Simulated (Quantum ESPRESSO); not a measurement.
# Band extrema and thermoelectric coefficients of PbS, part 3 of 5

How do electrons and holes move in PbS? Find the band edges, their curvature and the transport coefficients against doping.

Quantum ESPRESSO 7.5; DFT PBEsol, scalar-relativistic, plane waves, GBRV ultrasoft pseudopotentials.

So far, gap on the ground-state mesh (eV): step 2 (a first look on a coarse mesh) 0.269; step 3 (relaxing the structure) 0.194. The relaxed cell has a = 5.898 Å (conventional setting).

### 4. Ground state

The self-consistent density of the unstrained cell, on which its band runs build.

Input file scf.in:

```
&control
   calculation = 'scf'
   prefix = 'x'
   outdir = './tmp'
   pseudo_dir = './pseudo'
   tprnfor = .true.
   tstress = .true.
/
&system
   ibrav = 0
   nat = 2
   ntyp = 2
   ecutwfc = 40.0
   ecutrho = 240.0
   occupations = 'smearing'
   smearing = 'gaussian'
   degauss = 0.002
/
&electrons
   conv_thr = 1.0d-12
   mixing_beta = 0.7
   electron_maxstep = 100
/
ATOMIC_SPECIES
 S      32.0600  S.upf
 Pb    207.2000  Pb.upf
CELL_PARAMETERS angstrom
     0.000000000    2.949017855    2.949017855
     2.949017855    0.000000000    2.949017855
     2.949017855    2.949017855    0.000000000
ATOMIC_POSITIONS crystal
 S      0.000000000   0.000000000   0.000000000
 Pb     0.500000000   0.500000000   0.500000000
K_POINTS automatic
 10 10 10 0 0 0
```

Command:

```
OMP_NUM_THREADS=1 mpirun -n 4 pw.x -nk 4 -in scf.in > scf.out
```

Log:

```text
[banner, memory and clock lines left out]
Program PWSCF v.7.5

     Message from routine setup:
     using ibrav=0 with symmetry is DISCOURAGED, use correct ibrav instead

     G-vector sticks info

     bravais-lattice index     =            0
     lattice parameter (alat)  =       7.8812  a.u.
     unit-cell volume          =     346.1456 (a.u.)^3
     number of atoms/cell      =            2
     number of atomic types    =            2
     number of electrons       =        20.00
     number of Kohn-Sham states=           14
     kinetic-energy cutoff     =      40.0000  Ry
     charge density cutoff     =     240.0000  Ry
     scf convergence threshold =      1.0E-12
     mixing beta               =       0.7000
     number of iterations used =            8  plain     mixing
     Exchange-correlation= SLA  PW   PSX  PSC
                           (   1   4  10   8   0   0   0)

     celldm(1)=   7.881180  celldm(2)=   0.000000  celldm(3)=   0.000000
     celldm(4)=   0.000000  celldm(5)=   0.000000  celldm(6)=   0.000000

     crystal axes: (cart. coord. in units of alat)
               a(1) = (   0.000000   0.707107   0.707107 )
               a(2) = (   0.707107   0.000000   0.707107 )
               a(3) = (   0.707107   0.707107   0.000000 )

     reciprocal axes: (cart. coord. in units 2 pi/alat)
               b(1) = ( -0.707107  0.707107  0.707107 )
               b(2) = (  0.707107 -0.707107  0.707107 )
               b(3) = (  0.707107  0.707107 -0.707107 )

     PseudoPot. # 1 for S  read from file:
     ./pseudo/S.upf
     Pseudo is Ultrasoft + core correction, Zval =  6.0
     Using radial grid of  907 points,  6 beta functions with:
                l(1) =   0
                l(2) =   0
                l(3) =   1
                l(4) =   1
                l(5) =   2
                l(6) =   2
     Q(r) pseudized with  8 coefficients,  rinner =    1.300   1.300   1.300
                                                       1.300   1.300

     PseudoPot. # 2 for Pb read from file:
     ./pseudo/Pb.upf
     Pseudo is Ultrasoft + core correction, Zval = 14.0
     Using radial grid of  899 points,  6 beta functions with:
                l(1) =   0
                l(2) =   0
                l(3) =   1
                l(4) =   1
                l(5) =   2
                l(6) =   2
     Q(r) pseudized with  6 coefficients,  rinner =    1.000   1.000   1.000
                                                       1.000   1.000

     atomic species   valence    mass     pseudopotential
     S                 6.00    32.06000     S ( 1.00)
     Pb               14.00   207.20000     Pb( 1.00)

     48 Sym. Ops., with inversion, found

   Cartesian axes

     site n.     atom                  positions (alat units)
         1        S      tau(   1) = (   0.0000000   0.0000000   0.0000000  )
         2        Pb     tau(   2) = (   0.7071068   0.7071068   0.7071068  )

     number of k points=    47  Gaussian smearing, width (Ry)=  0.0020
                       cart. coord. in units 2pi/alat
        k(    1) = (   0.0000000   0.0000000   0.0000000), wk =   0.0020000
        k(    2) = (   0.0707107   0.0707107  -0.0707107), wk =   0.0160000
        k(    3) = (   0.1414214   0.1414214  -0.1414214), wk =   0.0160000
        k(    4) = (   0.2121320   0.2121320  -0.2121320), wk =   0.0160000
        k(    5) = (   0.2828427   0.2828427  -0.2828427), wk =   0.0160000
        k(    6) = (  -0.3535534  -0.3535534   0.3535534), wk =   0.0080000
        k(    7) = (   0.1414214  -0.0000000   0.0000000), wk =   0.0120000
        k(    8) = (   0.2121320   0.0707107  -0.0707107), wk =   0.0480000
        k(    9) = (   0.2828427   0.1414214  -0.1414214), wk =   0.0480000
        k(   10) = (   0.3535534   0.2121320  -0.2121320), wk =   0.0480000
        k(   11) = (  -0.2828427  -0.4242641   0.4242641), wk =   0.0480000
        k(   12) = (  -0.2121320  -0.3535534   0.3535534), wk =   0.0480000
        k(   13) = (  -0.1414214  -0.2828427   0.2828427), wk =   0.0480000
        k(   14) = (  -0.0707107  -0.2121320   0.2121320), wk =   0.0480000
        k(   15) = (   0.0000000  -0.1414214   0.1414214), wk =   0.0240000
        k(   16) = (   0.2828427  -0.0000000   0.0000000), wk =   0.0120000
[...]
k(   40) = (   0.0000000  -0.2828427   0.4242641), wk =   0.0480000
        k(   41) = (  -0.1414214  -0.5656854   0.7071068), wk =   0.0480000
        k(   42) = (  -0.0707107  -0.4949747   0.6363961), wk =   0.0960000
        k(   43) = (  -0.0000000  -0.4242641   0.5656854), wk =   0.0480000
        k(   44) = (  -0.7071068   0.1414214   0.0000000), wk =   0.0240000
        k(   45) = (  -0.1414214  -0.4242641   0.7071068), wk =   0.0480000
        k(   46) = (  -0.0707107  -0.3535534   0.6363961), wk =   0.0480000
        k(   47) = (  -0.7071068   0.2828427   0.0000000), wk =   0.0240000

     Dense  grid:    21883 G-vectors     FFT dimensions: (  40,  40,  40)

     Smooth grid:    11791 G-vectors     FFT dimensions: (  32,  32,  32)

     Check: negative core charge=   -0.000005

     Initial potential from superposition of free atoms

     starting charge      19.9979, renormalised to      20.0000

     negative rho (up, down):  1.655E-02 0.000E+00
     Starting wfcs are   13 randomized atomic wfcs +    1 random wfcs

     per-process dynamical memory:    35.9 Mb

     Self-consistent Calculation

     iteration #  1     ecut=    40.00 Ry     beta= 0.70
     Davidson diagonalization with overlap
     ethr =  1.00E-02,  avg # of iterations =  3.6

     Threshold (ethr) on eigenvalues was too large:
     Diagonalizing with lowered threshold

     Davidson diagonalization with overlap
     ethr =  5.45E-04,  avg # of iterations =  1.1

     negative rho (up, down):  1.543E-02 0.000E+00

     total energy              =    -187.93475980 Ry
     estimated scf accuracy    <       0.10628235 Ry

     iteration #  2     ecut=    40.00 Ry     beta= 0.70
     Davidson diagonalization with overlap
     ethr =  5.31E-04,  avg # of iterations =  2.1

     negative rho (up, down):  1.594E-02 0.000E+00

     total energy              =    -187.96106034 Ry
     estimated scf accuracy    <       0.08981099 Ry

     iteration #  3     ecut=    40.00 Ry     beta= 0.70
     Davidson diagonalization with overlap
     ethr =  4.49E-04,  avg # of iterations =  2.0

     negative rho (up, down):  1.583E-02 0.000E+00

     total energy              =    -187.97973202 Ry
     estimated scf accuracy    <       0.00050952 Ry

     iteration #  4     ecut=    40.00 Ry     beta= 0.70
[...]
-8.0222  -8.0222  -8.0222  -8.0083  -8.0083  -4.9881   2.7370   6.5138
     6.5138   6.5138  13.9769  13.9769  13.9769  15.3345

          k = 0.0707 0.0707-0.0707 (  1459 PWs)   bands (ev):

    -8.0217  -8.0199  -8.0199  -8.0091  -8.0091  -4.8990   2.4156   6.5418
     6.5418   6.7570  13.0411  13.3984  13.3984  15.3097

          k = 0.1414 0.1414-0.1414 (  1465 PWs)   bands (ev):

    -8.0238  -8.0238  -8.0208  -8.0012  -8.0012  -4.6426   1.6656   6.6235
     6.6235   7.2803  11.6556  12.3904  12.3904  15.3098

          k = 0.2121 0.2121-0.2121 (  1459 PWs)   bands (ev):

    -8.0334  -8.0334  -8.0200  -7.9866  -7.9866  -4.2616   0.8013   6.7462
     6.7462   7.8276  10.4744  11.4792  11.4792  15.7280

          k = 0.2828 0.2828-0.2828 (  1471 PWs)   bands (ev):

    -8.0415  -8.0415  -8.0197  -7.9744  -7.9744  -3.8655   0.0731   6.8699
     6.8699   8.3335   9.5684  10.8485  10.8485  16.5716

          k =-0.3536-0.3536 0.3536 (  1476 PWs)   bands (ev):

    -8.0447  -8.0447  -8.0197  -7.9697  -7.9697  -3.6777  -0.2317   6.9252
     6.9252   8.7844   8.9781  10.6194  10.6194  16.8716

          k = 0.1414-0.0000 0.0000 (  1459 PWs)   bands (ev):

    -8.0249  -8.0168  -8.0162  -8.0162  -8.0056  -4.8681   2.3577   6.3782
     6.3782   7.1093  12.2993  13.6778  13.6778  14.6235

          k = 0.2121 0.0707-0.0707 (  1469 PWs)   bands (ev):

    -8.0290  -8.0249  -8.0148  -8.0080  -7.9984  -4.6644   1.8411   6.2937
     6.3604   7.5651  11.1922  12.9489  13.1831  14.6337

          k = 0.2828 0.1414-0.1414 (  1477 PWs)   bands (ev):

    -8.0421  -8.0222  -8.0221  -7.9972  -7.9843  -4.3197   1.0851   6.3166
     6.4566   7.8290  10.3841  12.0795  12.3704  15.0118

          k = 0.3536 0.2121-0.2121 (  1472 PWs)   bands (ev):

    -8.0519  -8.0313  -8.0188  -7.9860  -7.9727  -3.9173   0.3426   6.4516
     6.4888   7.8824   9.9538  11.5291  11.5955  15.7318

          k =-0.2828-0.4243 0.4243 (  1482 PWs)   bands (ev):

    -8.0550  -8.0381  -8.0168  -7.9777  -7.9689  -3.6394  -0.1104   6.3433
     6.6667   8.0186   9.6564  11.0269  11.4364  16.7143

          k =-0.2121-0.3536 0.3536 (  1481 PWs)   bands (ev):

    -8.0505  -8.0396  -8.0165  -7.9755  -7.9746  -3.7038  -0.0188   6.1278
     6.8778   8.2791   9.4736  10.7849  11.7181  16.7639

          k =-0.1414-0.2828 0.2828 (  1467 PWs)   bands (ev):

    -8.0400  -8.0352  -8.0178  -7.9878  -7.9805  -4.0522   0.5499   5.9989
     6.9726   8.2348   9.8243  10.9725  12.1988  16.0435

          k =-0.0707-0.2121 0.2121 (  1479 PWs)   bands (ev):

    -8.0280  -8.0265  -8.0201  -8.0033  -7.9906  -4.4500   1.3070   6.0264
     6.9079   7.8024  10.7523  11.5930  12.7432  15.7053

          k = 0.0000-0.1414 0.1414 (  1464 PWs)   bands (ev):

    -8.0220  -8.0197  -8.0168  -8.0153  -8.0018  -4.7527   2.0033   6.2287
     6.7387   7.2276  11.9681  12.5063  13.2554  15.5809

          k = 0.2828-0.0000 0.0000 (  1479 PWs)   bands (ev):

    -8.0483  -8.0320  -8.0001  -8.0001  -7.9986  -4.5134   1.7278   6.0315
     6.0315   7.5994  10.7973  13.5604  13.5604  13.6834

          k = 0.3536 0.0707-0.0707 (  1469 PWs)   bands (ev):

[...]
k = 0.4243 0.1414-0.1414 (  1472 PWs)   bands (ev):

[...]
k =-0.2121-0.4950 0.4950 (  1474 PWs)   bands (ev):

[...]
k =-0.1414-0.4243 0.4243 (  1491 PWs)   bands (ev):

[...]
k =-0.0707-0.3536 0.3536 (  1483 PWs)   bands (ev):

[...]
k = 0.0000-0.2828 0.2828 (  1478 PWs)   bands (ev):

[...]
k = 0.4243 0.0000-0.0000 (  1471 PWs)   bands (ev):

[...]
k = 0.4950 0.0707-0.0707 (  1483 PWs)   bands (ev):

[...]
k =-0.1414-0.5657 0.5657 (  1476 PWs)   bands (ev):

[...]
k =-0.0707-0.4950 0.4950 (  1492 PWs)   bands (ev):

[...]
k =-0.0000-0.4243 0.4243 (  1490 PWs)   bands (ev):

[...]
k = 0.5657-0.0000 0.0000 (  1480 PWs)   bands (ev):

[...]
k =-0.0707-0.6364 0.6364 (  1483 PWs)   bands (ev):

[...]
k = 0.0000-0.5657 0.5657 (  1476 PWs)   bands (ev):

[...]
k =-0.7071 0.0000 0.0000 (  1476 PWs)   bands (ev):

[...]
k = 0.2828 0.1414 0.0000 (  1474 PWs)   bands (ev):

[...]
k = 0.3536 0.2121-0.0707 (  1473 PWs)   bands (ev):

[...]
k =-0.2828-0.4243 0.5657 (  1476 PWs)   bands (ev):

[...]
k =-0.2121-0.3536 0.4950 (  1482 PWs)   bands (ev):

[...]
k = 0.4243 0.1414-0.0000 (  1473 PWs)   bands (ev):

[...]
k =-0.2121-0.4950 0.6364 (  1481 PWs)   bands (ev):

[...]
k =-0.1414-0.4243 0.5657 (  1493 PWs)   bands (ev):

[...]
k =-0.0707-0.3536 0.4950 (  1488 PWs)   bands (ev):

[...]
k = 0.0000-0.2828 0.4243 (  1481 PWs)   bands (ev):

    -8.0761  -8.0218  -8.0150  -7.9843  -7.9805  -3.7017   0.5258   4.9357
[...]
k =-0.1414-0.5657 0.7071 (  1482 PWs)   bands (ev):

    -8.1441  -8.0396  -7.9928  -7.9678  -7.9625  -3.4073   1.0106   4.3160
[...]
k =-0.0707-0.4950 0.6364 (  1481 PWs)   bands (ev):

    -8.1417  -8.0298  -7.9991  -7.9762  -7.9591  -3.2352   0.8024   3.9214
[...]
k =-0.0000-0.4243 0.5657 (  1483 PWs)   bands (ev):

    -8.1218  -8.0161  -8.0064  -7.9900  -7.9630  -3.2382   0.5353   4.0378
     5.1667   7.2366  11.1309  12.8241  13.5298  15.8285

          k =-0.7071 0.1414 0.0000 (  1494 PWs)   bands (ev):

    -8.1659  -8.0420  -7.9877  -7.9653  -7.9557  -3.1935   1.1786   3.5091
     4.9701   5.9298  12.5998  13.2472  14.1469  14.8935

          k =-0.1414-0.4243 0.7071 (  1476 PWs)   bands (ev):

    -8.1186  -8.0178  -8.0112  -7.9859  -7.9628  -3.3207   0.5911   4.5803
     4.6532   7.4532  10.9735  13.0359  13.1701  16.0035

          k =-0.0707-0.3536 0.6364 (  1478 PWs)   bands (ev):

    -8.1229  -8.0132  -8.0023  -8.0014  -7.9591  -3.2187   0.5782   4.3426
     4.4548   7.7104  10.7361  13.2062  13.3121  16.7406

          k =-0.7071 0.2828 0.0000 (  1480 PWs)   bands (ev):

    -8.1374  -8.0191  -8.0036  -7.9898  -7.9557  -3.1700   0.7712   3.9022
     4.4514   7.3641  11.2947  13.0711  13.6502  16.0682

     the Fermi energy is     8.8813 ev

!    total energy              =    -187.97989075 Ry
     estimated scf accuracy    <          5.6E-14 Ry
     smearing contrib. (-TS)   =      -0.00000000 Ry
     internal energy E=F+TS    =    -187.97989075 Ry

     The total energy is F=E-TS. E is the sum of the following terms:
     one-electron contribution =     -35.85663199 Ry
     hartree contribution      =      31.14161098 Ry
     xc contribution           =     -71.40413064 Ry
     ewald contribution        =    -111.86073910 Ry

     convergence has been achieved in  15 iterations

     negative rho (up, down):  1.604E-02 0.000E+00

     Forces acting on atoms (cartesian axes, Ry/au):

     atom    1 type  1   force =     0.00000000    0.00000000    0.00000000
     atom    2 type  2   force =    -0.00000000   -0.00000000    0.00000000

     Total force =     0.000000     Total SCF correction =     0.000000

     Computing stress (Cartesian axis) and pressure

     negative rho (up, down):  1.604E-02 0.000E+00
          total   stress  (Ry/bohr**3)                   (kbar)     P=        0.07
   0.00000044  -0.00000000  -0.00000000            0.07       -0.00       -0.00
  -0.00000000   0.00000044  -0.00000000           -0.00        0.07       -0.00
  -0.00000000  -0.00000000   0.00000044           -0.00       -0.00        0.07

     XML data file, charge density, pseudopotentials, collected wavefunctions
```

Wall time 6.6 s (4 MPI ranks of AMD EPYC 9R14 (Zen 4), shared host); peak memory 0.08 GiB.

Numbers from this step:

```
pressure : 0.007000 GPa
```

The run ends at a pressure of 0.01 GPa.

(Continued in part 4 of 5.)

[Launcher and loader lines and one remark on files are left out of these logs.]

[Logs are printed without paths, hosts, clocks, repeated set-up lines and the standing remarks that a program may print on its own settings, such as how far it seeks lower states.]

[Hosts, paths, dates, database ids (printed as entryN), source tags and the programs' standing remarks are cut or masked in the printed files.]
